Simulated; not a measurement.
# A defect in a wire: Ag wire along [100], 5 atoms a period, vacancy of one Ag, part 2 of 3

What does the defect do to the conductance?

DFT PBE, plane waves, PAW; relaxation of a wire's period (the session's first sound run).

So far. Step 2 (Relaxing the period): The cell's length comes to 2.795 Å with spin left out. That is -33 % against the start, more than a small adjustment. 5 contacts a cell pass between under 1.1 and over 1.27 times the sum of covalent radii, so the wire has rearranged from the shape that names it.

## Step 3: The wire at its relaxed period

This step: DFT PBE, plane waves, PAW; channels and complex bands of a perfect wire.

At the relaxed period the Bloch states of the perfect wire are found at each energy: those that move forward count the open channels, and those that decay describe how a disturbance dies away inside the wire itself. An energy step of 0.035 eV is under the 0.039 eV that the program asks for its thermal average at 300 K.

File input.yaml:

```yaml
crystal:
  lattice:
    - [10.95, 0.0, 0.0]
    - [0.0, 10.95, 0.0]
    - [0.0, 0.0, 2.7948709137]
  atoms:
    - { symbol: Ag, position: [0.5, 0.5, 0.0] }
    - { symbol: Ag, position: [0.279084184, 0.5, 0.5] }
    - { symbol: Ag, position: [0.5, 0.279084184, 0.5] }
    - { symbol: Ag, position: [0.5, 0.720915816, 0.5] }
    - { symbol: Ag, position: [0.720915816, 0.5, 0.5] }
kpoints:
  mp_grid: { grid: [1, 1, 29] }
scf:
  occupations: { method: fermi_dirac, width: 0.05 }
hamiltonian:
  xc: pbe
output:
  transmission:
    e_range: [-1.26, 1.26]
    de: 0.035
    kmesh: [1, 1]
    reduced_basis: true
    leads: [[0, 0]]
basis:
  ecutwfc: "350 eV"
```

Command:

```bash
$ dft run input.yaml --threads 4 --pin off --max-ram 16384MiB --backend cpu --events-out ev --progress --plain --runs-dir out
```

Numbers of over 12 decimals in the logs are rounded to 6 here.

The log of the run:

```text
Warning: basis.ecutwfc = 350 eV is below the records' recommended 420 eV, and the density's cutoff is lower with it unless basis.ecutrho_ratio is high enough to keep the records' density cutoff: compare with a run at a higher cutoff
[...]
Crystal: 5 atoms, lattice volume = 335.112 Å³
Basis set: ecut = 350 eV, 4957 PW (Γ)
Bands: 57, of which v1, the nominal top of the filled ones, is band 48 counted from 1 (47 counted from 0)
Symmetry: 16 space group operations
[...]
k-points: 15 of 29
[...]
SCF iter   1: F=—  HF=-37949.116092 eV  |F-HF|=—  |Δ(HF+E_count)|=         —  Δρ=1.86e-3  dr2=5.28e-2  ethr=1.77e-3  ⟨swp⟩=7.3  Hψ=3350  notcnv=0  defer=4
[...]
SCF iter   7: F=-37949.113338 eV  HF=-37949.113339 eV  |F-HF|=2.68e-8  |Δ(HF+E_count)|=   1.90e-7  Δρ=4.01e-6  dr2=4.63e-8  ethr=1.05e-10  ⟨swp⟩=10.8  Hψ=2807  notcnv=0
SCF 1 converged in 7 iterations: F = -37949.113338 eV  dr2 = 4.63e-8
[...]
transmission: 4 of 24 steps passed
transmission: 8 of 24 steps passed
[...]
transmission: 24 of 24 steps passed
SCF converged after 7 iterations
Free energy (F): -37949.113338 eV
[...]
Internal energy: -37949.100501 eV  (E = F + TS)
E sigma→0 (E₀):  -37949.106920 eV
Entropy (-TS):   -0.012838 eV (-2.568 meV/atom)
Fermi energy:    1.223073 eV
[...]
--- Band table (eV; the first three rows and the last of 15) ---
  k-point 0: bands = [... 44 lower, -1.3624, -1.3624, -0.8777, -0.8777, 0.8008, 1.4273, 2.8813, 3.4447, ... 5 higher]
  k-point 1: bands = [... 44 lower, -1.3987, -1.3987, -0.8371, -0.8371, 0.8233, 1.4608, 2.9142, 3.4890, ... 5 higher]
  k-point 2: bands = [... 44 lower, -1.4856, -1.4856, -0.7349, -0.7349, 0.8902, 1.5589, 3.0111, 3.6189, ... 5 higher]
  k-point 14: bands = [... 44 lower, -1.2977, 1.9971, 2.7931, 3.5095, 3.5095, 5.2562, 5.5171, 5.5171, ... 5 higher]
--- Transmission ---
  basis      : 877 plane waves across, 4 finite elements along
  points     : 1, standing for a mesh of 1 x 1
  filling    : by the input's occupations and mesh, since the crystals that have channels conduct as metals do. If one of these is a semiconductor, that mesh has misplaced its level
  energies   : 73 from -1.260000 to 1.260000 eV about the Fermi level, 0.035000 eV apart; the leads are filled to 0.000000 eV, and channels, transmission and decay are at 0.000000 eV
  crystal 0  : Ag5, at the sites [0, 0], period 2.7949 Å: whole cells are its period
    offset         : up to 0.0000 Å between an atom of the period and one for which it stands
    filled         : 12.3 meV over the level at which it is neutral
    channels       : 4.000000e0 a spin
    conductance    : 2.5850e14 S/m² at 300 K; may be off by some 0.0 % by where its bands' edges are placed, 0.0 % from the distance to neutral
```

Elapsed: 84 s, on 4 threads of Arm Neoverse V1, shared host; peak memory 1.5 GiB; 4.9 min of CPU time.

The column dr2 measures how far the density is from self-consistency, as an energy; F and HF (Harris–Foulkes) agree once it is small.

This step gave:

```yaml
energy_at_zero_smearing: -37949.1069 eV
channels_at_the_energy_nearest_the_fermi_level_one_spin: 4
conductance_of_the_lead_as_this_run_defines_it: 4.000 G₀
band_gap: 0 eV
```

Table of open channels of the lead, one spin by energy, zero at the Fermi level:

```csv
energy (eV),"open channels of the lead, one spin"
-1.26,3
-1.19,3
-1.12,3
-1.05,3
-0.98,3
-0.91,3
-0.84,3
-0.77,3
-0.70,3
-0.63,3
-0.59,3
-0.53,3
-0.46,3
-0.39,4
-0.32,4
-0.24,4
-0.17,4
-0.10,4
-0.04,4
0.00,4
0.04,4
0.10,4
0.17,4
0.24,5
0.32,5
0.39,5
0.46,5
0.53,5
0.59,5
0.63,5
0.70,5
0.77,5
0.84,5
0.91,5
0.98,5
1.05,5
1.12,4
1.19,4
1.26,4
```

The slowest values at each energy, most degenerate partners merged, listed up to 1.5 1/Å. Table of Im kz of the slowest decaying states by energy, zero at the Fermi level:

```csv
energy (eV),decay 1 (Å⁻¹),decay 2 (Å⁻¹),decay 3 (Å⁻¹),decay 4 (Å⁻¹)
-1.26,0.422,0.425,0.458,0.520
-1.16,0.405,0.414,0.461,0.522
-1.05,0.380,0.405,0.464,0.522
-0.94,0.352,0.394,0.466,0.522
-0.84,0.319,0.382,0.467,0.521
-0.77,0.294,0.373,0.467,0.520
-0.67,0.248,0.357,0.467,0.517
-0.56,0.189,0.340,0.466,0.513
-0.46,0.0926,0.320,0.464,0.509
-0.35,0.297,0.462,0.503,0.635
-0.24,0.270,0.459,0.496,0.637
-0.14,0.239,0.455,0.489,0.638
-0.04,0.202,0.451,0.480,0.639
0.00,0.187,0.449,0.477,0.639
0.04,0.171,0.447,0.474,0.639
0.14,0.106,0.442,0.464,0.638
0.24,0.436,0.453,0.637,0.693
0.35,0.429,0.440,0.636,0.695
0.46,0.422,0.427,0.634,0.697
0.56,0.412,0.413,0.631,0.698
0.67,0.395,0.404,0.628,0.699
0.77,0.377,0.394,0.624,0.700
0.84,0.364,0.387,0.622,0.700
0.94,0.343,0.376,0.617,0.700
1.05,0.319,0.363,0.611,0.700
1.16,0.00928,0.293,0.350,0.605
1.26,0.00259,0.262,0.335,0.598
```

By hand: the program gives 2.5850 × 10^14 S/m² over the cell's cross-section of 119.90 Å² = 1.199 × 10^-18 m², so one cell conducts 3.099 × 10^-4 S. Divided by G0 = 2e²/h = 7.748 × 10^-5 S this is 4.00 G0, a resistance of 3.23 kΩ.

At the computed energy nearest the Fermi level there are 4 channels a spin, and the thermal average gives 4.00 G₀.

## Step 4: Relaxation of the scattering region

This step: DFT PBE, plane waves, PAW; relaxation of a junction in a wire, ends held.

System of this step: Ag wire along [100], 5 atoms a period, vacancy of one Ag. The cell holds 34 atoms: 34 Ag. Its edges and angles: a = 10.950 Å, b = 10.950 Å, c = 19.564 Å, α = 90.0°, β = 90.0°, γ = 90.0°. Regions: held atoms, 20 atoms (20 Ag); free atoms, 14 atoms (14 Ag). Vacuum lies along a and b. The structure's axis is c.

14 atoms at the defect are free to relax, while 20 stay where the perfect wire has them, so that the ends still repeat as a lead. The cutoff is set under the files' recommended one to save time.

File input.yaml:

```yaml
crystal:
  lattice:
    - [10.95, 0.0, 0.0]
    - [0.0, 10.95, 0.0]
    - [0.0, 0.0, 19.5640963959]
  atoms:
    - { symbol: Ag, position: [0.5, 0.5, 0.0] }
    - { symbol: Ag, position: [0.279084184, 0.5, 0.071428571] }
    - { symbol: Ag, position: [0.5, 0.279084184, 0.071428571] }
    - { symbol: Ag, position: [0.5, 0.720915816, 0.071428571] }
    - { symbol: Ag, position: [0.720915816, 0.5, 0.071428571] }
    - { symbol: Ag, position: [0.5, 0.5, 0.142857143] }
    - { symbol: Ag, position: [0.279084184, 0.5, 0.214285714] }
    - { symbol: Ag, position: [0.5, 0.279084184, 0.214285714] }
    - { symbol: Ag, position: [0.5, 0.720915816, 0.214285714] }
    - { symbol: Ag, position: [0.720915816, 0.5, 0.214285714] }
    - { symbol: Ag, position: [0.5, 0.5, 0.285714286] }
    - { symbol: Ag, position: [0.279084184, 0.5, 0.357142857] }
    - { symbol: Ag, position: [0.5, 0.279084184, 0.357142857] }
    - { symbol: Ag, position: [0.5, 0.720915816, 0.357142857] }
    - { symbol: Ag, position: [0.720915816, 0.5, 0.357142857] }
    - { symbol: Ag, position: [0.502739726, 0.50456621, 0.428571429], spin: 0.6 }
    - { symbol: Ag, position: [0.279084184, 0.5, 0.5] }
    - { symbol: Ag, position: [0.5, 0.279084184, 0.5] }
    - { symbol: Ag, position: [0.720915816, 0.5, 0.5] }
    - { symbol: Ag, position: [0.5, 0.5, 0.571428571] }
    - { symbol: Ag, position: [0.279084184, 0.5, 0.642857143] }
    - { symbol: Ag, position: [0.5, 0.279084184, 0.642857143] }
    - { symbol: Ag, position: [0.5, 0.720915816, 0.642857143] }
    - { symbol: Ag, position: [0.720915816, 0.5, 0.642857143] }
    - { symbol: Ag, position: [0.5, 0.5, 0.714285714] }
    - { symbol: Ag, position: [0.279084184, 0.5, 0.785714286] }
    - { symbol: Ag, position: [0.5, 0.279084184, 0.785714286] }
    - { symbol: Ag, position: [0.5, 0.720915816, 0.785714286] }
    - { symbol: Ag, position: [0.720915816, 0.5, 0.785714286] }
    - { symbol: Ag, position: [0.5, 0.5, 0.857142857] }
    - { symbol: Ag, position: [0.279084184, 0.5, 0.928571429] }
    - { symbol: Ag, position: [0.5, 0.279084184, 0.928571429] }
    - { symbol: Ag, position: [0.5, 0.720915816, 0.928571429] }
    - { symbol: Ag, position: [0.720915816, 0.5, 0.928571429] }
magnetization:
  spin_polarized: true
kpoints:
  mp_grid: { grid: [1, 1, 2] }
scf:
  occupations: { method: fermi_dirac, width: 0.1 }
hamiltonian:
  xc: pbe
relax:
  constraints:
    - { sites: [0, 1, 2, 3, 4, 5, 6, 7, 8, 9, 24, 25, 26, 27, 28, 29, 30, 31, 32, 33] }
  f_tol: 0.06
  max_steps: 35
basis:
  ecutwfc: "350 eV"
```

The log of the run:

```text
[...]
Crystal: 34 atoms, lattice volume = 2345.784 Å³
Basis set: ecut = 350 eV, 34863 PW (Γ), exchange–correlation on 144×144×240 points (8 copies of the dense FFT grid, shifted against one another)
Bands: 388, of which v1, the nominal top of the filled ones, is band 323 counted from 1 (322 counted from 0)
Symmetry: 1 space group operations
[...]
k-points: 2
[...]
Starting moments: Σ|m| = 0.6 μB on 1 of 34 sites
[...]
SCF iter   1: F=—  HF=-258058.310695 eV  |F-HF|=—  |Δ(HF+E_count)|=         —  Δρ=1.28e-2 (↑1.28e-2 ↓1.15e-2)  dr2=1.83e1  dr2_m=2.40e-1  M=0.018 μB ∫|m|=0.078 μB  β_m=0.30  ethr=2.75e-3  ⟨swp⟩=3.5  Hψ=8016  notcnv=0
[...]
spin=Collinear: LDOS preconditioning applied to the charge; magnetization (m = ρ↑ − ρ↓) channel mixes plain (no charge-response kernel on spin).
SCF iter   2: F=—  HF=-258053.947146 eV  |F-HF|=—  |Δ(HF+E_count)|=    4.36e0  Δρ=4.83e-3 (↑4.83e-3 ↓4.40e-3)  dr2=1.72e0  dr2_m=1.30e-1  M=0.013 μB ∫|m|=0.052 μB  β_m=0.30  ethr=2.75e-3  ⟨swp⟩=3.0  Hψ=2570  notcnv=0
[...]
SCF iter   6: F=—  HF=-258053.641106 eV  |F-HF|=—  |Δ(HF+E_count)|=   4.91e-3  Δρ=6.95e-4 (↑6.93e-4 ↓6.95e-4)  dr2=7.50e-4  dr2_m=1.02e-2  M=0.003 μB ∫|m|=0.017 μB  β_m=0.30  ethr=5.04e-7  ⟨swp⟩=2.0  Hψ=2292  notcnv=0  defer=148
[...]
spin-set hold released at iteration 6 (site moments contracting): the magnetisation degrees of freedom join the quasi-Newton model from the next iteration; the mixer history was flushed
SCF iter   7: F=—  HF=-258053.642428 eV  |F-HF|=—  |Δ(HF+E_count)|=   1.32e-3  Δρ=5.06e-4 (↑5.04e-4 ↓5.06e-4)  dr2=4.24e-4  dr2_m=5.39e-3  M=0.002 μB ∫|m|=0.013 μB  β_m=0.65  ethr=1.16e-7  ⟨swp⟩=2.0  Hψ=2148  notcnv=0  defer=148
[...]
SCF iter   9: F=-258053.643977 eV  HF=-258053.643975 eV  |F-HF|=1.95e-6  |Δ(HF+E_count)|=   2.53e-6  Δρ=7.43e-6 (↑7.40e-6 ↓7.43e-6)  dr2=7.28e-6  dr2_m=2.35e-7  M=-0.000 μB ∫|m|=0.001 μB  ethr=6.79e-9  ⟨swp⟩=3.0  Hψ=3608  notcnv=0
WARN: the starting moments were not kept: the SCF closed with an absolute magnetisation of 9.9e-4 μB, where they sum to 0.6 μB in size (1 site). That is at most 0.1 of that sum. Measured as dr2_m measures the in/out step, that magnetisation stands 2.4e-8 eV from none, at or under the dr2_threshold of 9.0e-5 eV: it is no larger than a step whose dr2_m would equal this threshold. The system may hold no moment; this SCF [...]
SCF 1 converged in 9 iterations: F = -258053.643977 eV  dr2 = 7.28e-6
[...]
relax step   1: F+E_penalty+E_count = -258053.64397653 eV  Δ(F+E_penalty+E_count) = +0.000e0 eV  max|allowed force component| = 2.449e-1 eV/Å  Δτ_max = 0.0000 Å  (9 SCF iters, dr2 threshold 9.00e-5 eV, accepted)
[...]
Starting moments: Σ|m| = 0.6 μB on 1 of 34 sites; this step starts from the density that it was given
[...]
SCF iter   6: F=-258053.688110 eV  HF=-258053.688110 eV  |F-HF|=1.67e-7  |Δ(HF+E_count)|=   2.14e-6  Δρ=2.56e-6 (↑2.56e-6 ↓2.47e-6)  dr2=6.07e-7  dr2_m=2.25e-8  M=0.000 μB ∫|m|=0.000 μB  ethr=3.29e-10  ⟨swp⟩=1.0  Hψ=4278  notcnv=0
the starting moments were not kept: the SCF closed with an absolute magnetisation of 2.2e-4 μB, where they sum to 0.6 μB in size (1 site). That is at most 0.1 of that sum. Measured as dr2_m measures the in/out step, that magnetisation stands 1.8e-9 eV from none, at or under the dr2_threshold of 3.7e-6 eV: it is no larger than a step whose dr2_m would equal this threshold.
SCF 2 converged in 6 iterations: F = -258053.688110 eV  dr2 = 6.07e-7
[...]
relax step   2: F+E_penalty+E_count = -258053.68810970 eV  Δ(F+E_penalty+E_count) = -4.413e-2 eV  max|allowed force component| = 8.199e-2 eV/Å  Δτ_max = 0.0579 Å  (6 SCF iters, dr2 threshold 3.75e-6 eV, accepted)
SCF iter   1: F=—  HF=-258053.731455 eV  |F-HF|=—  |Δ(HF+E_count)|=         —  Δρ=7.03e-4 (↑7.03e-4 ↓6.97e-4)  dr2=6.99e-2  dr2_m=9.78e-5  M=0.000 μB ∫|m|=0.002 μB  β_m=0.30  ethr=1.12e-4  ⟨swp⟩=5.0  Hψ=3374  notcnv=0  defer=158
[...]
SCF iter   8: F=-258053.716281 eV  HF=-258053.716281 eV  |F-HF|=1.75e-8  |Δ(HF+E_count)|=   2.79e-7  Δρ=7.10e-7 (↑7.10e-7 ↓7.03e-7)  dr2=5.42e-8  dr2_m=7.92e-11  M=0.000 μB ∫|m|=0.000 μB  ethr=1.55e-11  ⟨swp⟩=4.0  Hψ=4835  notcnv=0
[...]
SCF 3 converged in 8 iterations: F = -258053.716281 eV  dr2 = 5.42e-8
relax step   3: F+E_penalty+E_count = -258053.71628147 eV  Δ(F+E_penalty+E_count) = -2.817e-2 eV  max|allowed force component| = 6.691e-2 eV/Å  Δτ_max = 0.2000 Å  (8 SCF iters, accepted)
[... from here on, the SCF cycles and remarks between the steps are left out ...]
relax step   4: F+E_penalty+E_count = -258053.73485899 eV  Δ(F+E_penalty+E_count) = -1.858e-2 eV  max|allowed force component| = 5.024e-2 eV/Å  Δτ_max = 0.1157 Å  (8 SCF iters, accepted)
relax step   5: F+E_penalty+E_count = -258053.75622735 eV  Δ(F+E_penalty+E_count) = -2.137e-2 eV  max|allowed force component| = 4.000e-2 eV/Å  Δτ_max = 0.1988 Å  (8 SCF iters, accepted)
relax step   6: F+E_penalty+E_count = -258053.77196317 eV  Δ(F+E_penalty+E_count) = -1.574e-2 eV  max|allowed force component| = 6.153e-2 eV/Å  Δτ_max = 0.1343 Å  (8 SCF iters, accepted)
relax step   7: F+E_penalty+E_count = -258053.81667723 eV  Δ(F+E_penalty+E_count) = -4.471e-2 eV  max|allowed force component| = 8.462e-2 eV/Å  Δτ_max = 0.2000 Å  (8 SCF iters, accepted)
relax step   8: F+E_penalty+E_count = -258053.87241246 eV  Δ(F+E_penalty+E_count) = -5.574e-2 eV  max|allowed force component| = 9.101e-2 eV/Å  Δτ_max = 0.1938 Å  (7 SCF iters, dr2 threshold 7.16e-6 eV, accepted)
relax step   9: F+E_penalty+E_count = -258053.91146610 eV  Δ(F+E_penalty+E_count) = -3.905e-2 eV  max|allowed force component| = 4.494e-2 eV/Å  Δτ_max = 0.1919 Å  (6 SCF iters, dr2 threshold 8.28e-6 eV, accepted)
relax step  10: F+E_penalty+E_count = -258053.91146801 eV  Δ(F+E_penalty+E_count) = -1.914e-6 eV  max|allowed force component| = 4.488e-2 eV/Å  Δτ_max = 0.0000 Å  (4 SCF iters, accepted)
relax step  11: F+E_penalty+E_count = -258053.94173919 eV  Δ(F+E_penalty+E_count) = -3.027e-2 eV  max|allowed force component| = 6.404e-2 eV/Å  Δτ_max = 0.1976 Å  (9 SCF iters, accepted)
relax step  12: F+E_penalty+E_count = -258053.97875829 eV  Δ(F+E_penalty+E_count) = -3.702e-2 eV  max|allowed force component| = 1.169e-1 eV/Å  Δτ_max = 0.1993 Å  (7 SCF iters, dr2 threshold 4.09e-6 eV, accepted)
relax step  13: F+E_penalty+E_count = -258054.02125421 eV  Δ(F+E_penalty+E_count) = -4.250e-2 eV  max|allowed force component| = 1.461e-1 eV/Å  Δτ_max = 0.1952 Å  (6 SCF iters, dr2 threshold 1.37e-5 eV, accepted)
relax step  14: F+E_penalty+E_count = -258054.05765187 eV  Δ(F+E_penalty+E_count) = -3.640e-2 eV  max|allowed force component| = 9.140e-2 eV/Å  Δτ_max = 0.1949 Å  (6 SCF iters, dr2 threshold 2.14e-5 eV, accepted)
SCF iter   1: F=—  HF=-258054.140268 eV  |F-HF|=—  |Δ(HF+E_count)|=         —  Δρ=1.07e-3 (↑1.07e-3 ↓1.01e-3)  dr2=1.07e-1  dr2_m=2.59e-3  M=0.001 μB ∫|m|=0.008 μB  β_m=0.30  ethr=2.03e-4  ⟨swp⟩=5.0  Hψ=3586  notcnv=0  defer=142
[...]
SCF iter   9: F=-258054.105792 eV  HF=-258054.105792 eV  |F-HF|=1.08e-9  |Δ(HF+E_count)|=   2.25e-8  Δρ=2.83e-7 (↑2.70e-7 ↓2.83e-7)  dr2=1.04e-8  dr2_m=5.17e-11  M=0.000 μB ∫|m|=0.000 μB  ethr=1.24e-11  ⟨swp⟩=1.0  Hψ=4264  notcnv=0
[...]
SCF 15 converged in 9 iterations: F = -258054.105792 eV  dr2 = 1.04e-8
relax step  15: F+E_penalty+E_count = -258054.10579240 eV  Δ(F+E_penalty+E_count) = -4.814e-2 eV  max|allowed force component| = 5.427e-2 eV/Å  Δτ_max = 0.2000 Å  (9 SCF iters, accepted)
SCF converged after 9 iterations
Magnetization: 0.0000 μB (323.0000 up, 323.0000 down)
Absolute magnetization: 0.0000 μB (∫|ρ↑−ρ↓|, with the PAW one-centre terms)
[...]
Per-site moments (μB) at R_I (Å): [(-1.2197154749912741e-8, 1.152384), (-2.4471335873262337e-8, 1.152384), (-3.37359364724332e-8, 1.152384), (-2.3511757184108568e-8, 1.152384), (5.384803664251436e-8, 1.152384), (2.1859590476894354e-10, 1.152384), (5.8882960942631944e-8, 1.152384), (6.497978066816628e-8, 1.152384), (-2.155657805117643e-8, 1.139422), (2.2423476648677837e-8, 1.151219), (5.7809825699692823e-8, 1.135944), [...]
Free energy (F): -258054.105792 eV
[...]
Internal energy: -258053.716427 eV  (E = F + TS)
E sigma→0 (E₀):  -258053.911110 eV
Entropy (-TS):   -0.389365 eV (-11.452 meV/atom)
Fermi energy:    1.139579 eV
[...]
--- Forces (eV/Å), atoms counted from 1 ---
  atom   1  Ag    -0.00247816    -0.00447898    -0.00411125
  atom   2  Ag     0.04813365    -0.00932838     0.02093938
  atom   3  Ag    -0.00217260     0.03067454     0.06698644
  atom   4  Ag     0.00537287    -0.03884576     0.01011442
  atom   5  Ag    -0.03904307     0.00396807     0.02634687
  atom   6  Ag     0.01836438    -0.02650870    -0.03694690
  atom   7  Ag     0.05616174     0.00431529     0.16110559
  atom   8  Ag    -0.03293896     0.15890842     0.19901869
  atom   9  Ag    -0.00582333    -0.00490079    -0.09606052
  atom  10  Ag    -0.09224253    -0.08489436     0.20455956
  atom  11  Ag     0.02104665    -0.00118445    -0.02799421
  atom  12  Ag    -0.02751782    -0.02575185    -0.00144791
  atom  13  Ag    -0.04953702    -0.05427088     0.00118223
  atom  14  Ag    -0.01047592    -0.00014200    -0.02749232
  atom  15  Ag     0.00962435    -0.00049971     0.00838346
  atom  16  Ag     0.00585102     0.04076391     0.04871322
  atom  17  Ag     0.03884964    -0.02706671    -0.00517604
  atom  18  Ag     0.03920742     0.04529387    -0.01209415
  atom  19  Ag    -0.00590642     0.01222117    -0.01801936
  atom  20  Ag     0.00594059     0.01742742    -0.01817376
  atom  21  Ag    -0.00486186    -0.02651291     0.00476826
  atom  22  Ag     0.03509553     0.00054309    -0.00810631
  atom  23  Ag    -0.04616806    -0.02136557     0.02040093
  atom  24  Ag     0.00608574    -0.04307319    -0.00448194
  atom  25  Ag     0.08707769    -0.02743703    -0.17955484
  atom  26  Ag     0.03611736    -0.00447228    -0.13137452
  atom  27  Ag    -0.07632898     0.15427004    -0.22241697
  atom  28  Ag     0.02249998    -0.03996282     0.12625241
  atom  29  Ag    -0.05480028     0.01670311    -0.03389282
  atom  30  Ag     0.00959965    -0.04460679     0.03996762
  atom  31  Ag     0.03555910    -0.00073709    -0.01958323
  atom  32  Ag     0.01245831     0.04330257    -0.07701549
  atom  33  Ag     0.00074459    -0.04254018    -0.00601086
  atom  34  Ag    -0.04349956     0.00017931    -0.00879070
  max |Σ_I F_I| component: 9.61e-6 eV/Å
--- Relaxed structure (15 steps of the walk, 15 accepted, 0 SCFs on fresh bases) ---
  F+E_penalty+E_count = -258054.10579240 eV   max|allowed force component| = 5.427e-2 eV/Å
  atoms:
    - { symbol: Ag, position: [0.5, 0.5, 0.0] }
    - { symbol: Ag, position: [0.279084184, 0.5, 0.071429] }
    - { symbol: Ag, position: [0.5, 0.279084184, 0.071429] }
    - { symbol: Ag, position: [0.5, 0.720915816, 0.071429] }
    - { symbol: Ag, position: [0.720915816, 0.5, 0.071429] }
    - { symbol: Ag, position: [0.5, 0.5, 0.142857] }
    - { symbol: Ag, position: [0.279084184, 0.5, 0.214286] }
    - { symbol: Ag, position: [0.5, 0.279084184, 0.214286] }
    - { symbol: Ag, position: [0.5, 0.720915816, 0.214286] }
    - { symbol: Ag, position: [0.720915816, 0.5, 0.214286] }
    - { symbol: Ag, position: [0.500552, 0.501387, 0.285956] }
    - { symbol: Ag, position: [0.280145, 0.473254, 0.362186] }
    - { symbol: Ag, position: [0.465404, 0.291635, 0.364106] }
    - { symbol: Ag, position: [0.390315, 0.704817, 0.341110] }
    - { symbol: Ag, position: [0.696913, 0.417758, 0.361400] }
    - { symbol: Ag, position: [0.501515, 0.536271, 0.428522] }
    - { symbol: Ag, position: [0.319544, 0.402275, 0.501795] }
    - { symbol: Ag, position: [0.557507, 0.306398, 0.497750] }
    - { symbol: Ag, position: [0.725691, 0.502048, 0.499175] }
    - { symbol: Ag, position: [0.506331, 0.529785, 0.570195] }
    - { symbol: Ag, position: [0.280296, 0.500155, 0.638179] }
    - { symbol: Ag, position: [0.446194, 0.298719, 0.631463] }
    - { symbol: Ag, position: [0.424858, 0.717987, 0.652101] }
    - { symbol: Ag, position: [0.721272, 0.527982, 0.643439] }
    - { symbol: Ag, position: [0.5, 0.5, 0.714286] }
    - { symbol: Ag, position: [0.279084184, 0.5, 0.785714286] }
    - { symbol: Ag, position: [0.5, 0.279084184, 0.785714286] }
    - { symbol: Ag, position: [0.5, 0.720915816, 0.785714286] }
    - { symbol: Ag, position: [0.720915816, 0.5, 0.785714286] }
    - { symbol: Ag, position: [0.5, 0.5, 0.857143] }
    - { symbol: Ag, position: [0.279084184, 0.5, 0.928571] }
    - { symbol: Ag, position: [0.5, 0.279084184, 0.928571] }
    - { symbol: Ag, position: [0.5, 0.720915816, 0.928571] }
    - { symbol: Ag, position: [0.720915816, 0.5, 0.928571] }
```

It took 16 min on 4 threads; peak memory 8.4 GiB; 62 min of CPU time.

(Part 2 of 3 ends here.)

[Logs are printed without paths, hosts, clocks, repeated set-up lines and the standing remarks that a program may print on its own settings, such as how far it seeks lower states.]

[Hosts, paths, dates, database ids (printed as entryN), source tags and the programs' standing remarks are cut or masked in the printed files.]
